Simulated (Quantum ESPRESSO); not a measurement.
**Ti K-edge XANES of NaTiO2 (R-3m)**

Aim: the near-edge shape at the Ti K edge of NaTiO2 (R-3m), and what the core hole does to it.

Program: Quantum ESPRESSO 7.5. Level of theory: X-ray absorption near-edge structure, plane-wave PAW LDA, one-electron final states by a Lanczos continued fraction. Results are calculated unless marked as measured.

## (1) Set-up

It takes space group R-3m (No. 166, trigonal). Conventional cell: a = 3.013 Å, b = 3.013 Å, c = 16.197 Å, α = 90.00°, β = 90.00°, γ = 120.00°. Ti has 6 O at 2.07 Å nearest. Nearest to Na lie 6 O at 2.35 Å. Nearest to O lie 3 Ti at 2.07 Å and 3 Na at 2.35 Å. Farther neighbours and most contacts between anions are not listed.

## (2) The field without a hole

The ground state comes first: it tells whether the system has a gap, which decides how the excited electron is treated.

scf.in reads:

```
&control
   calculation='scf', prefix='x', pseudo_dir='../pp', outdir='tmp', tprnfor=.true.
/
&system
   ibrav=0, nat=4, ntyp=3, nbnd=17
   ecutwfc=62, ecutrho=360
   occupations='smearing', smearing='mv', degauss=0.015
/
&electrons
   conv_thr=4.0e-08, electron_maxstep=120
   mixing_beta=0.5
/
ATOMIC_SPECIES
Ti3 1.0 Ti.lda-nx-kjpaw.UPF
Na 1.0 Na.lda-spnl-kjpaw.UPF
O 1.0 O.lda-n-kjpaw.UPF
CELL_PARAMETERS angstrom
  1.50659145 0.86983098 5.39904549
  -1.50659145 0.86983098 5.39904549
  0.00000000 -1.73966196 5.39904549
ATOMIC_POSITIONS crystal
Ti3  0.50000000 0.50000000 0.50000000
Na   0.00000000 0.00000000 0.00000000
O    0.23619639 0.23619639 0.23619639
O    0.76380361 0.76380361 0.76380361
K_POINTS automatic
10 10 10 0 0 0
```

Ti.lda-nx-kjpaw.ld1.in reads:

```
&input
   title='Ti', zed=22., rel=1, iswitch=3, dft='PZ',
   config='[Ar] 4s2 4p0 3d2'
/
&inputp
   file_pseudopw='Ti.lda-nx-kjpaw.UPF', author='',
   lpaw=.true.,
   pseudotype=3,
   lloc=-1,
   rcloc=2.55,
   which_augfun='PSQ',
   rmatch_augfun_nc=.true.,
   nlcc=.true.,
   new_core_ps=.true.,
   rcore=1.3,
   tm=.true.,
   lgipaw_reconstruction=.true., use_paw_as_gipaw=.true.
/
6
4S  1  0  2.00  0.00  2.00  2.75  0.0
4S  1  0  0.00  3.00  2.00  2.75  0.0
4P  2  1  0.00  0.00  2.00  2.75  0.0
4P  2  1  0.00  3.00  2.00  2.75  0.0
3D  3  2  2.00  0.00  1.20  2.30  0.0
3D  3  2  0.00  0.30  1.20  2.30  0.0
```

Na.lda-spnl-kjpaw.ld1.in reads:

```
&input
   title='Na', zed=11., rel=1, iswitch=3, dft='PZ',
   config='[Ne] 3s1 3p0'
/
&inputp
   file_pseudopw='Na.lda-spnl-kjpaw.UPF', author='',
   lpaw=.true.,
   pseudotype=3,
   lloc=-1,
   rcloc=1.0,
   which_augfun='PSQ',
   rmatch_augfun_nc=.true.,
   nlcc=.true.,
   new_core_ps=.true.,
   rcore=0.7,
   tm=.true.,
   lgipaw_reconstruction=.true., use_paw_as_gipaw=.true.
/
4
2S  1  0  2.00  0.00  1.00  1.25  0.0
3S  2  0  1.00  0.00  1.00  1.25  0.0
2P  2  1  6.00  0.00  0.90  1.30  0.0
3P  2  1  0.00 -1.80  0.90  1.30  0.0
```

O.lda-n-kjpaw.ld1.in reads:

```
&input
   title='O', zed=8., rel=1, iswitch=3, dft='PZ',
   config='[He] 2s2 2p4'
/
&inputp
   file_pseudopw='O.lda-n-kjpaw.UPF', author='',
   lpaw=.true.,
   pseudotype=3,
   lloc=-1,
   rcloc=1.1,
   which_augfun='PSQ',
   rmatch_augfun_nc=.true.,
   nlcc=.true.,
   new_core_ps=.true.,
   rcore=0.7,
   tm=.true.,
   lgipaw_reconstruction=.true., use_paw_as_gipaw=.true.
/
4
2S  1  0  2.00  0.00  1.00  1.30  0.0
2S  1  0  0.00  1.00  1.00  1.30  0.0
2P  2  1  4.00  0.00  0.90  1.35  0.0
2P  2  1  0.00  0.05  0.90  1.35  0.0
```

Run with:

```console
OMP_NUM_THREADS=1 mpirun --oversubscribe --bind-to none -np 4 pw.x -nk 4 -in scf.in > scf.out
```

The program printed:

```text
     [... banner and references ...]
using ibrav=0 with symmetry is DISCOURAGED, use correct ibrav instead

     G-vector sticks info
     --------------------

     Using Slab Decomposition

     bravais-lattice index     =            0
     lattice parameter (alat)  =      10.7193  a.u.
     unit-cell volume          =     286.4806 (a.u.)^3
     number of atoms/cell      =            4
     number of atomic types    =            3
     number of electrons       =        25.00
     number of Kohn-Sham states=           17
     kinetic-energy cutoff     =      62.0000  Ry
     charge density cutoff     =     360.0000  Ry
     scf convergence threshold =      4.0E-08
     mixing beta               =       0.5000
     number of iterations used =            8  plain     mixing
     Exchange-correlation= SLA  PZ   NOGX NOGC
                           (   1   1   0   0   0   0   0)

     celldm(1)=  10.719281  celldm(2)=   0.000000  celldm(3)=   0.000000
     celldm(4)=   0.000000  celldm(5)=   0.000000  celldm(6)=   0.000000

     crystal axes: (cart. coord. in units of alat)
               a(1) = (   0.265600   0.153344   0.951810 )
               a(2) = (  -0.265600   0.153344   0.951810 )
               a(3) = (   0.000000  -0.306689   0.951810 )

     reciprocal axes: (cart. coord. in units 2 pi/alat)
               b(1) = (  1.882527  1.086878  0.350210 )
               b(2) = ( -1.882527  1.086878  0.350210 )
               b(3) = ( -0.000000 -2.173755  0.350210 )

     PseudoPot. #1 for Ti:     Pseudo is Projector augmented-wave + core cor, Zval =  4.0

     PseudoPot. #2 for Na:     Pseudo is Projector augmented-wave + core cor, Zval =  9.0

     ../pp/O.lda-n-kjpaw.UPF
     Pseudo is Projector augmented-wave + core cor, Zval =  6.0
     Shape of augmentation charge: PSQ
     Using radial grid of 1095 points,  4 beta functions with:
                l(1) =   0
                l(2) =   0
                l(3) =   1
                l(4) =   1
     Q(r) pseudized with 0 coefficients

     atomic species   valence    mass     pseudopotential
     Ti3               4.00     1.00000     Ti( 1.00)
     Na                9.00     1.00000     Na( 1.00)
     O                 6.00     1.00000     O ( 1.00)

     12 Sym. Ops., with inversion, found

   Cartesian axes

     site n.     atom                  positions (alat units)
         1        Ti3    tau(   1) = (   0.0000000   0.0000000   1.4277147  )
         2        Na     tau(   2) = (   0.0000000   0.0000000   0.0000000  )
         3        O      tau(   3) = (   0.0000000  -0.0000000   0.6744421  )
         4        O      tau(   4) = (  -0.0000000   0.0000000   2.1809873  )

     number of k points=   116  Marzari-Vanderbilt smearing, width (Ry)=  0.0150

     Number of k-points >= 100: set verbosity='high' to print them.

     Dense  grid:    33025 G-vectors     FFT dimensions: (  72,  72,  72)

     Smooth grid:    18933 G-vectors     FFT dimensions: (  54,  54,  54)

     Initial potential from superposition of free atoms

     starting charge      24.9932, renormalised to      25.0000
     Starting wfcs are   22 randomized atomic wfcs
     Checking if some PAW data can be deallocated...

     per-process dynamical memory:    70.3 Mb

     Self-consistent Calculation

     iteration #  1     ecut=    62.00 Ry     beta= 0.50
     Davidson diagonalization with overlap
     ethr =  1.00E-02,  avg # of iterations =  2.0

     total energy              =    -273.04406680 Ry
     estimated scf accuracy    <       1.07721801 Ry

     iteration #  2     ecut=    62.00 Ry     beta= 0.50
     Davidson diagonalization with overlap
     ethr =  4.31E-03,  avg # of iterations =  3.0

     total energy              =    -273.15288515 Ry
     estimated scf accuracy    <       1.79202895 Ry

     iteration #  3     ecut=    62.00 Ry     beta= 0.50
     Davidson diagonalization with overlap
     ethr =  4.31E-03,  avg # of iterations =  1.9

     total energy              =    -273.53612254 Ry
     estimated scf accuracy    <       0.08061320 Ry

     iteration #  4     ecut=    62.00 Ry     beta= 0.50
     Davidson diagonalization with overlap
     ethr =  3.22E-04,  avg # of iterations =  4.2

     total energy              =    -273.54397728 Ry
     estimated scf accuracy    <       0.02788378 Ry

     iteration #  5     ecut=    62.00 Ry     beta= 0.50
     Davidson diagonalization with overlap
     ethr =  1.12E-04,  avg # of iterations =  4.0

     total energy              =    -273.55415302 Ry
     estimated scf accuracy    <       0.00790373 Ry

[...]
c_bands:  1 eigenvalues not converged
[...]
total energy              =    -273.55545435 Ry
[...]
iteration # 12     ecut=    62.00 Ry     beta= 0.50
     Davidson diagonalization with overlap
     ethr =  1.33E-08,  avg # of iterations =  1.6

     total energy              =    -273.55545473 Ry
     estimated scf accuracy    <       0.00000074 Ry

     iteration # 13     ecut=    62.00 Ry     beta= 0.50
     Davidson diagonalization with overlap
     ethr =  2.97E-09,  avg # of iterations =  2.0

     total energy              =    -273.55545439 Ry
     estimated scf accuracy    <       0.00000085 Ry

     iteration # 14     ecut=    62.00 Ry     beta= 0.50
     Davidson diagonalization with overlap
     ethr =  2.97E-09,  avg # of iterations =  3.7

     End of self-consistent calculation

     Number of k-points >= 100: set verbosity='high' to print the bands.

     the Fermi energy is     9.0471 ev

!    total energy              =    -273.55545463 Ry
     total all-electron energy =     -2327.101785 Ry
     estimated scf accuracy    <          2.4E-09 Ry
     smearing contrib. (-TS)   =      -0.00055459 Ry
     internal energy E=F+TS    =    -273.55490004 Ry

     The total energy is F=E-TS. E is the sum of the following terms:
     one-electron contribution =     -74.04703791 Ry
     hartree contribution      =      53.83404029 Ry
     xc contribution           =     -49.29718359 Ry
     ewald contribution        =    -111.95796604 Ry
     one-center paw contrib.   =     -92.08675280 Ry

     convergence has been achieved in  14 iterations

     Forces acting on atoms (cartesian axes, Ry/au):

     atom    1 type  1   force =    -0.00000000    0.00000000   -0.00000000
     atom    2 type  2   force =    -0.00000000   -0.00000000    0.00000000
     atom    3 type  3   force =     0.00000000   -0.00000000    0.00014074
     atom    4 type  3   force =    -0.00000000   -0.00000000   -0.00014074

     Total force =     0.000199     Total SCF correction =     0.000013

     XML data file, charge density, pseudopotentials, collected wavefunctions

=------------------------------------------------------------------------------=
   JOB DONE.
=------------------------------------------------------------------------------=
```

It took 37 s on 4 MPI ranks of Intel Xeon 6975P-C (Granite Rapids), shared host; peak memory 0.13 GiB.

Absorbing atoms carry a label of their own (element plus a letter or digit), as the spectrum program needs them as separate species.

The mesh shows no gap, so the system is treated as a metal and the core electron is put at the Fermi level (neutral cell).

## (3) Spectrum without a core hole, Ti atom 1

This cheap baseline ignores the attraction of the hole: it shows the absorber's empty states as they are in the ground state.

The absorber has 6 O at 2.07 Å (octahedral, site symmetry -3m).

xspectra.in reads:

```
&input_xspectra
   calculation='xanes_dipole', edge='K'
   prefix='x', outdir='tmp', xiabs=1, xe0=9.0471
   xonly_plot=.false., x_save_file='xanes.sav'
   xniter=3000, xcheck_conv=20, xerror=0.005
   xcoordcrys=.false., xepsilon(1)=1, xepsilon(2)=0, xepsilon(3)=0
/
&plot
   xnepoint=413, xemin=-10, xemax=45, terminator=.true., cut_occ_states=.true.
   xgamma=0.4
/
&pseudos
   filecore='../Ti.wfc'
/
&cut_occ
   cut_desmooth=0.1, cut_stepl=0.05, cut_stepu=0.05, cut_ierror=1e-5
/
9 9 9 0 0 0
```

Run with:

```console
OMP_NUM_THREADS=1 mpirun --oversubscribe --bind-to none -np 4 xspectra.x -nk 4 -in xspectra.in > xspectra.out
```

The program printed:

```text
     [... banner and references ...]
Reading input_file

     calculation: xanes_dipole

     xepsilon  [cartesian coordinates]:   1.000000   0.000000   0.000000

     xonly_plot: FALSE
        => complete calculation: Lanczos + spectrum plot

     filecore (core-wavefunction file): ../Ti.wfc

     main plot parameters:
        cut_occ_states: TRUE
        gamma_mode:  constant
        -> using xgamma [eV]:  0.40
        xemin [eV]: -10.00
        xemax [eV]:  45.00
        xnepoint:  413
        xe0 [eV]:   9.047100 (energy zero read in input file)

[...]
Results of STEP 1 successfully written in x_save_file
     x_save_file name:
     ->  xanes.sav
     x_save_file version:  2

     ... End STEP 1 ...

     ... Begin STEP 2 ...

     The spectrum is calculated using the following parameters:
        xe0 [eV]:    9.0471
        the occupied states are elimintate from the spectrum
        xemin [eV]: -10.00
        xemax [eV]:  45.00
        xnepoint:  413
        constant broadening parameter [eV]:    0.400
        Core level energy [eV]:  -4966.
         (from electron binding energy of neutral atoms in X-ray data booklet)

     Cross-section successfully written in xanes.dat

     ... End STEP 2 ...

                                END JOB XSpectra
```

The job ended after 3.9 min (4 MPI ranks; peak memory 0.13 GiB).

The Ti K spectrum, Ti atom 1, no core hole (energy from the energy zero of the input (xe0, at the border of filled and empty states); intensity scaled to a mean of 1 over the first 20 eV; the points at xe0, where the cut of filled states can leave a spike, are interpolated; polarised curves are means over the symmetry-equivalent atoms):

```tsv
E (eV)	isotropic	ε ⊥ c	ε ∥ c
-2.0	0.02	0.02	0.02
-1.4	0.02	0.02	0.02
-0.8	0.02	0.03	0.02
-0.2	0.03	0.04	0.03
0.4	0.05	0.06	0.03
1.0	0.05	0.06	0.04
1.6	0.06	0.05	0.07
2.2	0.10	0.07	0.14
2.8	0.12	0.11	0.14
3.4	0.11	0.11	0.11
4.0	0.12	0.13	0.11
4.6	0.19	0.20	0.16
5.2	0.29	0.31	0.26
5.8	0.40	0.39	0.41
6.4	0.43	0.37	0.57
7.0	0.51	0.44	0.66
7.6	0.71	0.59	0.95
8.2	0.79	0.72	0.95
8.8	0.85	0.88	0.80
9.4	0.77	0.84	0.64
10.0	0.48	0.50	0.44
10.6	0.56	0.56	0.56
11.2	0.64	0.66	0.60
11.8	0.72	0.76	0.65
12.4	0.90	0.85	0.99
13.0	1.23	1.08	1.54
13.6	1.64	1.41	2.10
14.2	2.26	1.77	3.23
14.8	3.02	2.58	3.92
15.4	2.59	2.70	2.37
16.0	1.88	2.11	1.44
16.6	1.85	2.26	1.02
17.2	3.07	4.19	0.81
17.8	2.62	3.50	0.85
18.4	1.68	2.13	0.77
19.0	1.26	1.43	0.91
19.6	1.23	1.18	1.32
20.2	1.26	1.16	1.45
20.8	1.27	1.03	1.75
21.4	1.45	0.98	2.39
22.0	1.76	1.03	3.23
22.6	1.75	1.04	3.16
23.2	1.47	1.01	2.41
23.8	1.29	0.99	1.89
24.4	1.24	1.11	1.50
25.0	1.29	1.24	1.40
25.6	1.40	1.40	1.42
26.2	1.49	1.54	1.39
26.8	1.39	1.46	1.26
27.4	1.44	1.52	1.28
28.0	1.60	1.74	1.33
28.6	1.72	1.98	1.21
29.2	1.44	1.61	1.10
29.8	1.25	1.39	0.96
30.4	1.41	1.58	1.07
31.0	1.65	1.83	1.29
31.6	1.71	1.95	1.24
```

Main maxima below 30 eV (height): 9.1 eV (0.90), 14.8 eV (3.03), 17.4 eV (3.20), 22.3 eV (1.84), 26.0 eV (1.50) and 28.6 eV (1.73). A K edge sees empty p states. The first eV above the zero hold little dipole weight, as the lowest empty bands are of d character; the main edge, of 4p character, rises through 0.6 near 11 eV above the zero.

## (4) Another broadening

The final state's lifetime shortens with energy, so measured features broaden above the edge; the saved Lanczos coefficients are redrawn with a width that grows.

xspectra_plot.in reads:

```
&input_xspectra
   calculation='xanes_dipole', edge='K'
   prefix='x', outdir='tmp', xiabs=1, xe0=9.0471
   xonly_plot=.true., x_save_file='xanes.sav'
   xniter=3000, xcheck_conv=20, xerror=0.005
   xcoordcrys=.false., xepsilon(1)=1, xepsilon(2)=0, xepsilon(3)=0
/
&plot
   xnepoint=413, xemin=-10, xemax=45, terminator=.true., cut_occ_states=.true.
   gamma_mode='variable', gamma_energy(1)=4, gamma_energy(2)=25, gamma_value(1)=0.47, gamma_value(2)=4
/
&pseudos
   filecore='../Ti.wfc'
/
&cut_occ
   cut_desmooth=0.1, cut_stepl=0.05, cut_stepu=0.05, cut_ierror=1e-5
/
9 9 9 0 0 0
```

Run with:

```console
OMP_NUM_THREADS=1 xspectra.x -in xspectra_plot.in > xspectra_plot.out
```

The program printed:

```text
     [... banner and references ...]
Reading input_file
     -------------------------------------------------------------------------

     calculation: xanes_dipole

     xonly_plot: TRUE
        => only the spectrum plot

     main plot parameters:
        cut_occ_states: TRUE
        gamma_mode:  variable
        -> first, constant up to point ( 4.00, 0.47) [eV]
        -> then, linear up to point (25.00, 4.00) [eV]
        -> finally, constant up to xemax
        xemin [eV]: -10.00
        xemax [eV]:  45.00
        xnepoint:  413
[...]
xemin [eV]: -10.00
        xemax [eV]:  45.00
        xnepoint:  413
        energy-dependent broadening parameter:
         -> first, constant up to point ( 4.00, 0.47) [eV]
         -> then, linear up to point (25.00, 4.00) [eV]
         -> finally, constant up to xemax
        Core level energy [eV]:  -4966.
         (from electron binding energy of neutral atoms in X-ray data booklet)

     Cross-section successfully written in xanes.dat

     -------------------------------------------------------------------------
                                END JOB XSpectra
     -------------------------------------------------------------------------
[key lines of the parts left out:]
Fermi level [eV]:   9.4049
```

The job ended after 14 s (1 MPI rank; peak memory 0.09 GiB).

With a Lorentzian half width 0.47 eV up to 4 eV, rising linearly to 4 eV at 25 eV, the maxima are 15.8 eV (1.99).

## (5) Reference energy of the supercell

The photon energy needs a difference of total energies, so the cell and mesh of the coming hole run are first run without a hole.

scf.in reads:

```
&control
   calculation='scf', prefix='x', pseudo_dir='../pp', outdir='tmp', tprnfor=.true.
/
&system
   ibrav=0, nat=16, ntyp=3, nbnd=62
   ecutwfc=62, ecutrho=360
   occupations='smearing', smearing='mv', degauss=0.015
/
&electrons
   conv_thr=1.6e-07, electron_maxstep=120
   mixing_beta=0.5
/
ATOMIC_SPECIES
Ti 1.0 Ti.lda-nx-kjpaw.UPF
Na 1.0 Na.lda-spnl-kjpaw.UPF
O 1.0 O.lda-n-kjpaw.UPF
CELL_PARAMETERS angstrom
  -3.01318290 5.21898588 0.00000000
  -3.01318290 -5.21898588 0.00000000
  0.00000000 3.47932392 5.39904549
ATOMIC_POSITIONS crystal
Ti   0.50000000 0.50000000 0.50000000
Ti   0.50000000 0.00000000 0.50000000
Ti   0.00000000 0.00000000 0.50000000
Ti   0.00000000 0.50000000 0.50000000
Na   0.00000000 0.00000000 0.00000000
Na   0.00000000 0.50000000 0.00000000
Na   0.50000000 0.50000000 0.00000000
Na   0.50000000 0.00000000 0.00000000
O    0.76380361 0.23619639 0.70858917
O    0.76380361 0.73619639 0.70858917
O    0.26380361 0.73619639 0.70858917
O    0.26380361 0.23619639 0.70858917
O    0.23619639 0.76380361 0.29141083
O    0.23619639 0.26380361 0.29141083
O    0.73619639 0.26380361 0.29141083
O    0.73619639 0.76380361 0.29141083
K_POINTS automatic
5 5 5 0 0 0
```

Run with:

```console
OMP_NUM_THREADS=1 mpirun --oversubscribe --bind-to none -np 4 pw.x -nk 4 -in scf.in > scf.out
```

The program printed:

```text
     [... banner and references ...]
[banner, memory and clock lines left out]
Found identity + (  0.0000  0.5000  0.0000) symmetry
     This is a supercell, fractional translations are disabled
     using ibrav=0 with symmetry is DISCOURAGED, use correct ibrav instead

     G-vector sticks info

     bravais-lattice index     =            0
     lattice parameter (alat)  =      11.3882  a.u.
     unit-cell volume          =    1145.9224 (a.u.)^3
[...]
atom    3 type  1   force =    -0.00000000   -0.00000000   -0.00000000
[...]
atom   15 type  3   force =     0.00000000    0.00001899   -0.00015658
     atom   16 type  3   force =    -0.00001644   -0.00000949   -0.00015658

     Total force =     0.000441     Total SCF correction =     0.000517
     SCF correction compared to forces is large: reduce conv_thr to get better values

     XML data file, charge density, pseudopotentials, collected wavefunctions
[key lines of the parts left out:]
!    total energy              =   -1094.22181578 Ry
the Fermi energy is     9.0469 ev
convergence has been achieved in  15 iterations
```

It took 68 s on 4 MPI ranks; peak memory 0.32 GiB.

Reference energy: -126647.331 eV with the cores included.

(Part 1 of 4 ends here.)

[Banner, clock and machine lines of the logs are left out without a mark of their own.]

[Logs are printed without paths, hosts, clocks, repeated set-up lines and the standing remarks that a program may print on its own settings, such as how far it seeks lower states.]

[Hosts, paths, dates, database ids (printed as entryN), source tags and the programs' standing remarks are cut or masked in the printed files.]

[Lists of maxima count a maximum above −3 eV only where it reaches 4 % of the highest in the window and stands out from its surroundings by 2 % of it (1.5 % where it reaches 55 %); shoulders and weaker maxima are passed over, and of the rest the first, up to two pre-edge ones and the few strongest are named.]
